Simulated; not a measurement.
Planning a GW calculation on GaSe (GaSe-type monolayer).

The cell holds 4 atoms: 2 Ga and 2 Se. Its edges and angles: a = 3.817 Å, b = 3.817 Å, c = 32.800 Å, α = 90.0°, β = 90.0°, γ = 120.0°. Vacuum lies along c.

```xyz
4
Lattice="3.8168 0.0000 0.0000 -1.9084 3.3055 0.0000 0.0000 0.0000 32.8000" Properties=species:S:1:pos:R:3
Ga    0.0000    2.2037   17.6342
Ga    0.0000    2.2037   15.1658
Se    1.9084    1.1018   18.8049
Se    1.9084    1.1018   13.9951
```

The structure was relaxed with PBE. The runs that relaxed it are not among those shown. PAW set soft_2, made with PBE.

Runs so far (start PBE, default PAW files, 6×6×1 mesh). Times are wall times on 1 × NVIDIA H100 80GB HBM3 (shared by 6 runs) with 3 threads of AMD EPYC 7R13 (Zen 3), shared host, good to a factor of about two.

| bands summed | cutoff (eV) | gap on the mesh (eV) | time |
| --- | --- | --- | --- |
| 207 | 33 | 3.170 | 21 s |
| 532 | 66 | 3.218 | 42 s |
| 1113 | 110 | 3.203 | 56 s |

What should the next rung give, with 2020 bands and screening to 165 eV, and where is the limit?

The error falls about as one over the bands when the cutoff rises with them. A line through the two highest rungs given predicts 3.197 eV; the run gave 3.177 eV, a miss of 0.020 eV, so the law fails here: the steps don't follow it yet. The two highest rungs put the limit near 3.146 eV, the pair below near 3.189 eV; neither can be trusted until a further rung is run.

Gaps are over the mesh's points; an edge off the mesh would be missed. Limits: not at the basis limit; coarse mesh for a sheet; no spin-orbit coupling.

[Paths, hosts, dates, memory and timing lines, banners, echoed tables and standing remarks are left out of the program output.]

[Logs are printed without paths, hosts, clocks, repeated set-up lines and the standing remarks that a program may print on its own settings, such as how far it seeks lower states.]

[Runs of the session that timed out or met a known fault of the program may be left out.]

[Cells called generated may have been cut or substituted from an entry of the Crystallography Open Database or the Materials Project.]

[Hosts, paths, dates, database ids (printed as entryN), source tags and the programs' standing remarks are cut or masked in the printed files.]
